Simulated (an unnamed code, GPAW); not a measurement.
# germanene bilayer, AA' in an electric field

How does germanene bilayer, AA' screen a perpendicular field?

Calculated with GPAW 26.7.0 and the unnamed code; unnamed-code plane waves; layer without images along its normal, relaxation of atoms and in-plane cell, with D3(BJ) dispersion, in the first sound run; inputs show where later runs differ.

**1. Starting point**

The cell holds 4 atoms: 4 Ge. Cell: a = 4.060 Å, b = 4.060 Å, c = 18.380 Å, α = 90.0°, β = 90.0°, γ = 120.0°. Regions: layer 1: germanene, 2 atoms (2 Ge); layer 2: germanene, 2 atoms (2 Ge). Vacuum lies along c.

**2. Relaxing the atoms**

The atoms are relaxed first, since the surface dipole, and with it the work function, follows the positions of the outer layers.

input.yaml reads:

```yaml
crystal:
  lattice:
    - [4.06, 0.0, 0.0]
    - [-2.03, 3.5160631394, 0.0]
    - [0.0, 0.0, 18.3800000008]
  atoms:
    - { symbol: Ge, position: [0.6666666667, 0.3333333333, 0.3808487486] }
    - { symbol: Ge, position: [0.3333333333, 0.6666666667, 0.4183895538] }
    - { symbol: Ge, position: [0.3333333333, 0.6666666667, 0.5816104462] }
    - { symbol: Ge, position: [0.6666666667, 0.3333333333, 0.6191512514] }
  periodic: [true, true, false]
kpoints:
  mp_grid: { grid: [9, 9, 1] }
hamiltonian:
  xc: pbe
  dispersion: d3bj
scf:
  occupations: { method: fermi_dirac, width: 0.05 }
relax:
  f_tol: 0.01
  max_steps: 90
  cell: {}
```

Command:

```console
$ dft run input.yaml --threads 4 --pin off --max-ram 8192MiB --backend cpu --events-out ev --progress --plain --runs-dir out
```

Numbers of over 12 decimals in the logs are rounded to 6 here.

Log:

```text
Warning: crystal.periodic: the lattice vector that does not repeat stood 0.000° off the slab's normal, 18.380 Å along it as the deck builds it. The run solves the slab on a vector along the normal, 32.560 Å long, with every atom where it was (on the deck's vector they left 14.00 Å outside them, and the widest stretch free of ions among them is 3.00 Å). A fractional position that the run reports is one of the run's ce [...]
crystal.periodic: the lattice vector that does not repeat stood 0.000° off the slab's normal, 18.380 Å along it as the deck builds it. The run solves the slab on a vector along the normal, 32.560 Å long, with every atom where it was (on the deck's vector they left 14.00 Å outside them, and the widest stretch free of ions among them is 3.00 Å). A fractional position that the run reports is one of the run's cell, which [...]
Engine: dft, aarch64-unknown-linux-gnu
Pseudopotentials: kind: paw
Pseudopotential: Ge, paw, valence charge 14, recommended cutoff 420 eV (normal), Ge.paw
Functional definition: PBE
  parameter kappa = 0.804
  parameter beta = 0.066725
  exchange = pbe_x(kappa = kappa, mu = beta*pi^2/3)
  correlation = pbe_c(beta = beta)
Crystal: 4 atoms, lattice volume = 464.801 Å³
Basis set: ecut = 420 eV, 9061 PW (Γ), exchange–correlation on 60×60×450 points (8 copies of the dense FFT grid, shifted against one another)
Bands: 34, of which v1, the nominal top of the filled ones, is band 28 counted from 1 (27 counted from 0)
Symmetry: 12 space group operations
Space group: P-6m2 (ITA 187), of the structure as read, at distance tolerance 7.7e-5 Å
k-points: 12 of 81 (time reversal used)
Non-local potential: Ge, projectors of the file, l = 0: 2, l = 1: 2, l = 2: 3, l = 3: 1
PAW form: soft (Blöchl's): semilocal exchange-correlation on the pseudo side does not see the compensation charge
PAW one-centre angular grid: Ge, 590 points (default); XC on 64 Gauss nodes
Initial density: superposition of atomic densities (neutral atoms: chi_scale 0, normalization atom), corrected by the library's trained network
Initial wavefunctions: pseudopotential atomic-orbital guess
Functional: x = pbe(κ = 0.804, μ = 0.219515), c = pbe(β = 0.066725)
SCF iter   1: F=—  HF=-17179.015242 eV  |F-HF|=—  |Δ(HF+E_count)|=         —  Δρ=1.51e-3  dr2=1.61e-2  ethr=1.77e-3  ⟨swp⟩=9.1  Hψ=1968  notcnv=0  defer=2
preconditioner: auto → LDOS  [metal: Δε(μ)=0.109 eV  Ē_g=21.906 eV  σ=0.050 eV  W_gap=0.44  n_scr=60 (ndim 8)  ℏωp=12.9 eV  f_vac=0.747  D(μ)=2.10/eV (n_scr^D=8)  β→1.0]
SCF iter   2: F=—  HF=-17179.010184 eV  |F-HF|=—  |Δ(HF+E_count)|=   5.06e-3  Δρ=7.95e-4  dr2=3.43e-3  ethr=2.88e-5  ⟨swp⟩=3.0  Hψ=1021  notcnv=0  defer=13
SCF iter   3: F=—  HF=-17179.009583 eV  |F-HF|=—  |Δ(HF+E_count)|=   6.01e-4  Δρ=3.01e-4  dr2=4.22e-4  ethr=6.12e-6  ⟨swp⟩=2.9  Hψ=843  notcnv=0  defer=13
SCF iter   4: F=—  HF=-17179.009413 eV  |F-HF|=—  |Δ(HF+E_count)|=   1.70e-4  Δρ=1.19e-4  dr2=9.02e-5  ethr=7.54e-7  ⟨swp⟩=2.8  Hψ=778  notcnv=0  defer=13
SCF iter   5: F=—  HF=-17179.009387 eV  |F-HF|=—  |Δ(HF+E_count)|=   2.68e-5  Δρ=3.21e-5  dr2=7.35e-6  ethr=1.61e-7  ⟨swp⟩=2.8  Hψ=803  notcnv=0  defer=13
SCF iter   6: F=—  HF=-17179.009388 eV  |F-HF|=—  |Δ(HF+E_count)|=   1.53e-6  Δρ=9.14e-6  dr2=6.25e-7  ethr=1.31e-8  ⟨swp⟩=3.0  Hψ=878  notcnv=0  defer=13
SCF iter   7: F=-17179.009388 eV  HF=-17179.009388 eV  |F-HF|=7.61e-8  |Δ(HF+E_count)|=   7.92e-8  Δρ=3.36e-6  dr2=5.70e-8  ethr=1.79e-10  ⟨swp⟩=6.4  Hψ=1721  notcnv=0
SCF 1 converged in 7 iterations: F = -17179.009388 eV  dr2 = 5.70e-8
  greatest PAW one-centre occupation: 0.998 electrons in one spin orbital (limit 2), on the Ge atom at site 3 (counted from 0), in its partial waves of l = 2
relax step   1: F+E_penalty+E_count = -17179.00938819 eV  Δ(F+E_penalty+E_count) = +0.000e0 eV  max|allowed force component| = 2.660e-1 eV/Å  Δτ_max = 0.0000 Å  P = -0.702 N/m  Ω = 464.801 Å³  fix = [c, alpha, beta]  reactions: c +0.000 N/m  (7 SCF iters, dr2 threshold 1.00e-7 eV, accepted)
Crystal: 4 atoms, lattice volume = 456.123 Å³
Basis set: ecut = 420 eV, 8941 PW (Γ), exchange–correlation on 60×60×450 points (8 copies of the dense FFT grid, shifted against one another)
Initial density: handed on by an earlier stage of this run
Initial wavefunctions: those handed on with the density
iter 1 solved again at ethr=5.85e-5 eV; its pass at ethr=3.10e-3 eV (dr2=3.28e-2 eV) is discarded
SCF iter   1: F=—  HF=-17179.049626 eV  |F-HF|=—  |Δ(HF+E_count)|=         —  Δρ=2.49e-3  dr2=3.36e-2  ethr=5.85e-5  ⟨swp⟩=2.4  Hψ=2419  notcnv=0
preconditioner: auto → LDOS  [insulator: Δε(μ)=0.150 eV  Ē_g=21.961 eV  σ=0.050 eV  W_gap=0.63  n_scr=60 (ndim 8)  ℏωp=13.0 eV  f_vac=0.748  D(μ)=2.37/eV (n_scr^D=10)  ε∞_Penn≈1.4  β→1.0]
SCF iter   2: F=—  HF=-17179.046684 eV  |F-HF|=—  |Δ(HF+E_count)|=   2.94e-3  Δρ=7.55e-4  dr2=3.58e-3  ethr=5.85e-5  ⟨swp⟩=4.2  Hψ=873  notcnv=0
SCF iter   3: F=—  HF=-17179.046487 eV  |F-HF|=—  |Δ(HF+E_count)|=   1.97e-4  Δρ=2.86e-4  dr2=1.16e-3  ethr=6.39e-6  ⟨swp⟩=3.0  Hψ=888  notcnv=0
SCF iter   4: F=—  HF=-17179.046270 eV  |F-HF|=—  |Δ(HF+E_count)|=   2.17e-4  Δρ=1.38e-4  dr2=2.46e-4  ethr=2.07e-6  ⟨swp⟩=3.0  Hψ=829  notcnv=0
SCF iter   5: F=—  HF=-17179.046219 eV  |F-HF|=—  |Δ(HF+E_count)|=   5.04e-5  Δρ=3.52e-5  dr2=1.63e-5  ethr=4.40e-7  ⟨swp⟩=3.2  Hψ=838  notcnv=0
SCF iter   6: F=—  HF=-17179.046217 eV  |F-HF|=—  |Δ(HF+E_count)|=   2.49e-6  Δρ=8.07e-6  dr2=7.13e-7  ethr=2.91e-8  ⟨swp⟩=2.8  Hψ=847  notcnv=0
SCF iter   7: F=-17179.046217 eV  HF=-17179.046217 eV  |F-HF|=4.40e-8  |Δ(HF+E_count)|=   2.36e-7  Δρ=2.06e-6  dr2=4.55e-8  ethr=7.14e-10  ⟨swp⟩=6.1  Hψ=1648  notcnv=0
SCF 2 converged in 7 iterations: F = -17179.046217 eV  dr2 = 4.55e-8
  greatest PAW one-centre occupation: 0.998 electrons in one spin orbital (limit 2), on the Ge atom at site 0 (counted from 0), in its partial waves of l = 2
relax step   2: F+E_penalty+E_count = -17179.04621722 eV  Δ(F+E_penalty+E_count) = -3.683e-2 eV  max|allowed force component| = 1.321e-1 eV/Å  Δτ_max = 0.1066 Å  P = -0.128 N/m  Ω = 456.123 Å³  energy of the carried Pulay correction = +2.764e-4 eV  fix = [c, alpha, beta]  reactions: c +0.000 N/m  (7 SCF iters, dr2 threshold 4.00e-7 eV, accepted)
Crystal: 4 atoms, lattice volume = 452.304 Å³
Basis set: ecut = 420 eV, 8917 PW (Γ), exchange–correlation on 60×60×450 points (8 copies of the dense FFT grid, shifted against one another)
iter 1 solved again at ethr=4.68e-4 eV; its pass at ethr=3.10e-3 eV (dr2=2.62e-1 eV) is discarded
SCF iter   1: F=—  HF=-17179.036757 eV  |F-HF|=—  |Δ(HF+E_count)|=         —  Δρ=5.95e-3  dr2=2.66e-1  ethr=4.68e-4  ⟨swp⟩=2.0  Hψ=2299  notcnv=0
preconditioner: auto → LDOS  [insulator: Δε(μ)=0.157 eV  Ē_g=22.131 eV  σ=0.050 eV  W_gap=0.54  n_scr=60 (ndim 8)  ℏωp=13.1 eV  f_vac=0.760  D(μ)=2.07/eV (n_scr^D=8)  ε∞_Penn≈1.3  β→1.0]
SCF iter   2: F=—  HF=-17179.009930 eV  |F-HF|=—  |Δ(HF+E_count)|=   2.68e-2  Δρ=2.59e-3  dr2=5.41e-2  ethr=4.68e-4  ⟨swp⟩=4.6  Hψ=1007  notcnv=0  defer=1
SCF iter   3: F=—  HF=-17178.997892 eV  |F-HF|=—  |Δ(HF+E_count)|=   1.20e-2  Δρ=7.81e-4  dr2=8.03e-3  ethr=9.65e-5  ⟨swp⟩=3.5  Hψ=988  notcnv=0  defer=3
SCF iter   4: F=—  HF=-17178.996449 eV  |F-HF|=—  |Δ(HF+E_count)|=   1.44e-3  Δρ=2.58e-4  dr2=8.44e-4  ethr=1.43e-5  ⟨swp⟩=3.3  Hψ=840  notcnv=0  defer=5
SCF iter   5: F=—  HF=-17178.996256 eV  |F-HF|=—  |Δ(HF+E_count)|=   1.93e-4  Δρ=7.77e-5  dr2=3.50e-5  ethr=1.51e-6  ⟨swp⟩=3.6  Hψ=843  notcnv=0  defer=5
SCF iter   6: F=—  HF=-17178.996260 eV  |F-HF|=—  |Δ(HF+E_count)|=   4.37e-6  Δρ=1.42e-5  dr2=1.32e-6  ethr=6.25e-8  ⟨swp⟩=3.2  Hψ=779  notcnv=0  defer=5
SCF iter   7: F=-17178.996262 eV  HF=-17178.996262 eV  |F-HF|=2.20e-7  |Δ(HF+E_count)|=   1.05e-6  Δρ=4.99e-6  dr2=1.38e-7  ethr=7.14e-10  ⟨swp⟩=6.8  Hψ=1820  notcnv=0
SCF 3 converged in 7 iterations: F = -17178.996262 eV  dr2 = 1.38e-7
relax step   3: F+E_penalty+E_count = -17178.99626175 eV  Δ(F+E_penalty+E_count) = +4.996e-2 eV  max|allowed force component| = 7.430e-1 eV/Å  Δτ_max = 0.1928 Å  P = +0.524 N/m  Ω = 452.304 Å³  energy of the carried Pulay correction = +3.996e-4 eV  fix = [c, alpha, beta]  (7 SCF iters, dr2 threshold 4.00e-7 eV, rejected (line search))
[...]
relax step   4: F+E_penalty+E_count = -17179.05129801 eV  Δ(F+E_penalty+E_count) = -5.081e-3 eV  max|allowed force component| = 8.485e-2 eV/Å  Δτ_max = 0.0223 Å  P = -0.116 N/m  Ω = 454.645 Å³  energy of the carried Pulay correction = +3.240e-4 eV  fix = [c, alpha, beta]  reactions: c +0.000 N/m  (11 SCF iters, accepted)
[...]
relax step   5: F+E_penalty+E_count = -17179.05919345 eV  Δ(F+E_penalty+E_count) = -7.895e-3 eV  max|allowed force component| = 2.299e-2 eV/Å  Δτ_max = 0.0708 Å  P = +0.256 N/m  Ω = 450.922 Å³  energy of the carried Pulay correction = +4.445e-4 eV  fix = [c, alpha, beta]  reactions: c +0.000 N/m  (7 SCF iters, dr2 threshold 4.00e-7 eV, accepted)
[...]
relax step   6: F+E_penalty+E_count = -17179.05933894 eV  Δ(F+E_penalty+E_count) = -1.455e-4 eV  max|allowed force component| = 4.672e-2 eV/Å  Δτ_max = 0.0137 Å  P = +0.009 N/m  Ω = 452.602 Å³  energy of the carried Pulay correction = +3.900e-4 eV  fix = [c, alpha, beta]  reactions: c +0.000 N/m  (7 SCF iters, dr2 threshold 7.90e-8 eV, accepted)
[...]
relax step   7: F+E_penalty+E_count = -17179.05972028 eV  Δ(F+E_penalty+E_count) = -3.813e-4 eV  max|allowed force component| = 1.492e-2 eV/Å  Δτ_max = 0.0140 Å  P = +0.016 N/m  Ω = 453.232 Å³  energy of the carried Pulay correction = +3.696e-4 eV  fix = [c, alpha, beta]  reactions: c +0.000 N/m  (7 SCF iters, dr2 threshold 1.36e-7 eV, accepted)
[...]
relax step   8: F+E_penalty+E_count = -17179.06018810 eV  Δ(F+E_penalty+E_count) = -4.678e-4 eV  max|allowed force component| = 8.166e-3 eV/Å  Δτ_max = 0.0203 Å  P = -0.018 N/m  Ω = 455.242 Å³  energy of the carried Pulay correction = +3.047e-4 eV  fix = [c, alpha, beta]  reactions: c +0.000 N/m  (7 SCF iters, dr2 threshold 1.39e-8 eV, accepted)
Basis set: ecut = 420 eV, 8941 PW (Γ), exchange–correlation on 54×54×450 points (8 copies of the dense FFT grid, shifted against one another)
Initial wavefunctions: pseudopotential atomic-orbital guess (no wavefunctions were taken with the density)
iter 1 solved again at ethr=1.32e-7 eV; its pass at ethr=3.10e-3 eV (dr2=7.39e-5 eV) is discarded
SCF iter   1: F=—  HF=-17179.060030 eV  |F-HF|=—  |Δ(HF+E_count)|=         —  Δρ=5.42e-6  dr2=3.63e-8  ethr=1.32e-7  ⟨swp⟩=5.8  Hψ=3445  notcnv=0
preconditioner: auto → LDOS  [metal: Δε(μ)=0.022 eV  Ē_g=21.975 eV  σ=0.050 eV  W_gap=0.11  n_scr=60 (ndim 8)  ℏωp=13.0 eV  f_vac=0.753  D(μ)=4.41/eV (n_scr^D=12)  β→1.0]
SCF iter   2: F=—  HF=-17179.059891 eV  |F-HF|=—  |Δ(HF+E_count)|=   1.39e-4  Δρ=4.71e-6  dr2=4.78e-8  ethr=6.49e-11  ⟨swp⟩=4.2  Hψ=1213  notcnv=0
SCF iter   3: F=—  HF=-17179.059891 eV  |F-HF|=—  |Δ(HF+E_count)|=   7.32e-8  Δρ=1.16e-6  dr2=4.12e-9  ethr=6.49e-11  ⟨swp⟩=2.1  Hψ=745  notcnv=0
SCF iter   4: F=—  HF=-17179.059891 eV  |F-HF|=—  |Δ(HF+E_count)|=   1.83e-9  Δρ=2.44e-7  dr2=2.74e-10  ethr=7.35e-12  ⟨swp⟩=3.0  Hψ=859  notcnv=0
SCF iter   5: F=—  HF=-17179.059891 eV  |F-HF|=—  |Δ(HF+E_count)|=   1.20e-9  Δρ=7.59e-8  dr2=5.04e-11  ethr=1.00e-12  ⟨swp⟩=2.0  Hψ=770  notcnv=0
SCF iter   6: F=-17179.059891 eV  HF=-17179.059891 eV  |F-HF|=1.46e-11  |Δ(HF+E_count)|=  3.02e-10  Δρ=3.33e-8  dr2=1.23e-11  ethr=1.00e-12  ⟨swp⟩=8.2  Hψ=2296  notcnv=0
SCF 9 converged in 6 iterations: F = -17179.059891 eV  dr2 = 1.23e-11
relax step   9: F+E_penalty+E_count = -17179.05989119 eV  Δ(F+E_penalty+E_count) = +2.969e-4 eV  max|allowed force component| = 8.136e-3 eV/Å  Δτ_max = 0.0000 Å  P = -0.017 N/m  Ω = 455.242 Å³  fix = [c, alpha, beta]  reactions: c +0.000 N/m  stress off target by 1.72e-2 N/m on what of the cell is left free  SCF on the basis re-selected at this cell (its energy is not comparable with the rows above)  (6 SCF iters)
basis re-selected at this cell: Δ(F+E_penalty+E_count) = +2.969e-4 eV, ΔP = +0.000 N/m vs the last step (what re-selecting the basis moved, of the pressure what is left beyond the Pulay correction that the steps carried, after the strain that the cell walked since its last selection, with what the two solves' SCF thresholds leave and, on support functions, any second-order correction that the steps lacked; it is no measure of the basis error at this ecutwfc). The dense FFT grid was sized anew with the basis: this SCF ran on 27×27×225 points, the steps before it on 30×30×225, so part of this shift can come from that change (see relax.cell in the input reference). [rest of the remark cut]
SCF converged after 6 iterations
Free energy (F): -17179.059891 eV
Harris-Foulkes:  -17179.059891 eV  (|F-HF|=1.46e-11)
Internal energy: -17179.026835 eV  (E = F + TS)
E sigma→0 (E₀):  -17179.043363 eV
Entropy (-TS):   -0.033056 eV (-8.264 meV/atom)
Fermi energy:    -4.683921 eV
--- Per-component energies (eV) ---
  E_band       = -1306.329238
  E_kinetic    = 441.832284
  E_local      = -133358.362352  (includes V_loc(G=0)·N_el)
  E_nonlocal   = 1669.396055
  E_hartree    = 65719.250420
  E_xc         = -300.003496
  E_vxc        = -255.057181  (∫ρ·V_xc dr)
  E_paw        = -8074.485003  (= ΣΔE_a)
  E_vpaw       = -1242.639667  (= ΣTr[D̂ρ^β])
  E_aug_tail   = 0.001221  (compensation charges beyond the density's cutoff)
  E_ewald      = 56724.206336
  E_disp       = -0.862301  (pairwise vdW)
  E_smearing   = -0.033056  (= −TS)
  E_closure    = 0.000000  (closes the sum)
  Σ components = -17179.059891   (vs F -17179.059891, Δ=0.00e0)
--- Forces (eV/Å), atoms counted from 1 ---
  atom   1  Ge     0.00000000    -0.00000000     0.00813580
  atom   2  Ge    -0.00000000     0.00000000    -0.00665807
  atom   3  Ge    -0.00000000     0.00000000     0.00665807
  atom   4  Ge     0.00000000    -0.00000000    -0.00813580
  max |Σ_I F_I| component: 7.40e-17 eV/Å
--- 2D stress c σ (N/m, compression-positive) ---
       -0.017225      -0.000000      -0.000000
       -0.000000      -0.017225      -0.000000
        0.000000       0.000000       0.000000
  P = ½ c Tr σ = -0.0172 N/m
--- Relaxed structure (8 steps of the walk, 7 accepted, 1 SCFs on fresh bases) ---
  F+E_penalty+E_count = -17179.05989119 eV   max|allowed force component| = 8.136e-3 eV/Å   (the final SCF, on the basis selected at the relaxed cell)
  cell:  # Å, volume = 455.2425 Å³
    - [4.018036, 0.0, 0.0]
    - [-2.009018, 3.479722, 0.0]
    - [0.0, 0.0, 32.560000]
  atoms:
    - { symbol: Ge, position: [0.666667, 0.333333, 0.217836] }
    - { symbol: Ge, position: [0.333333, 0.666667, 0.242508] }
    - { symbol: Ge, position: [0.333333, 0.666667, 0.321988] }
    - { symbol: Ge, position: [0.666667, 0.333333, 0.346660] }
```

Elapsed: 35 s, on 4 threads of Arm Neoverse V1, shared host; peak memory 0.79 GiB.

The steps of the relaxation:

```csv
step,energy less that of the first step (eV),largest force component (eV/Å),volume (Å³)
1,0.0000,0.2660,464.80
2,-0.0368,0.1321,456.12
3,0.0131,0.7430,452.30
4,-0.0419,0.0849,454.65
5,-0.0498,0.0230,450.92
6,-0.0500,0.0467,452.60
7,-0.0503,0.0149,453.23
8,-0.0508,0.0082,455.24
9*,-0.0505,0.0081,455.24
```

Relaxation steps marked * repeat the geometry before them on a plane-wave basis chosen anew for their cell, so energy and pressure can jump there. Relaxation step 3 was tried and not accepted.

The run keeps the 12 symmetry operations that it works with, so distortions that break them were not tested.

```csv
cell as run,before,after,change
a (Å),4.060,4.018,-1.0 %
b (Å),4.060,4.018,-1.0 %
```

The atoms that moved most (Å, along periodic axes as changes of fractional coordinates times the final cell, across vacuum about the mean position):

```csv
atom,dx,dy,dz,length
Ge2,0.000,0.000,0.206,0.206
Ge3,0.000,0.000,-0.206,0.206
Ge4,0.000,0.000,-0.093,0.093
Ge1,0.000,0.000,0.093,0.093
```

Final coordinates:

```xyz
4
Lattice="4.0180 0.0000 0.0000 -2.0090 3.4797 0.0000 0.0000 0.0000 32.5600" Properties=species:S:1:pos:R:3
Ge    2.0090    1.1599    7.0927
Ge    0.0000    2.3198    7.8961
Ge    0.0000    2.3198   10.4839
Ge    2.0090    1.1599   11.2873
```

Numbers from this step:

```yaml
free_energy: -17179.0599 eV
smearing_term_ts: 0.03306 eV
symmetry_operations: 12
```

The relaxation lowered the energy of the cell by 0.0505 eV.

(Part 1 of 2 ends here.)

[Logs are printed without paths, hosts, clocks, repeated set-up lines and the standing remarks that a program may print on its own settings, such as how far it seeks lower states.]

[Hosts, paths, dates, database ids (printed as entryN), source tags and the programs' standing remarks are cut or masked in the printed files.]
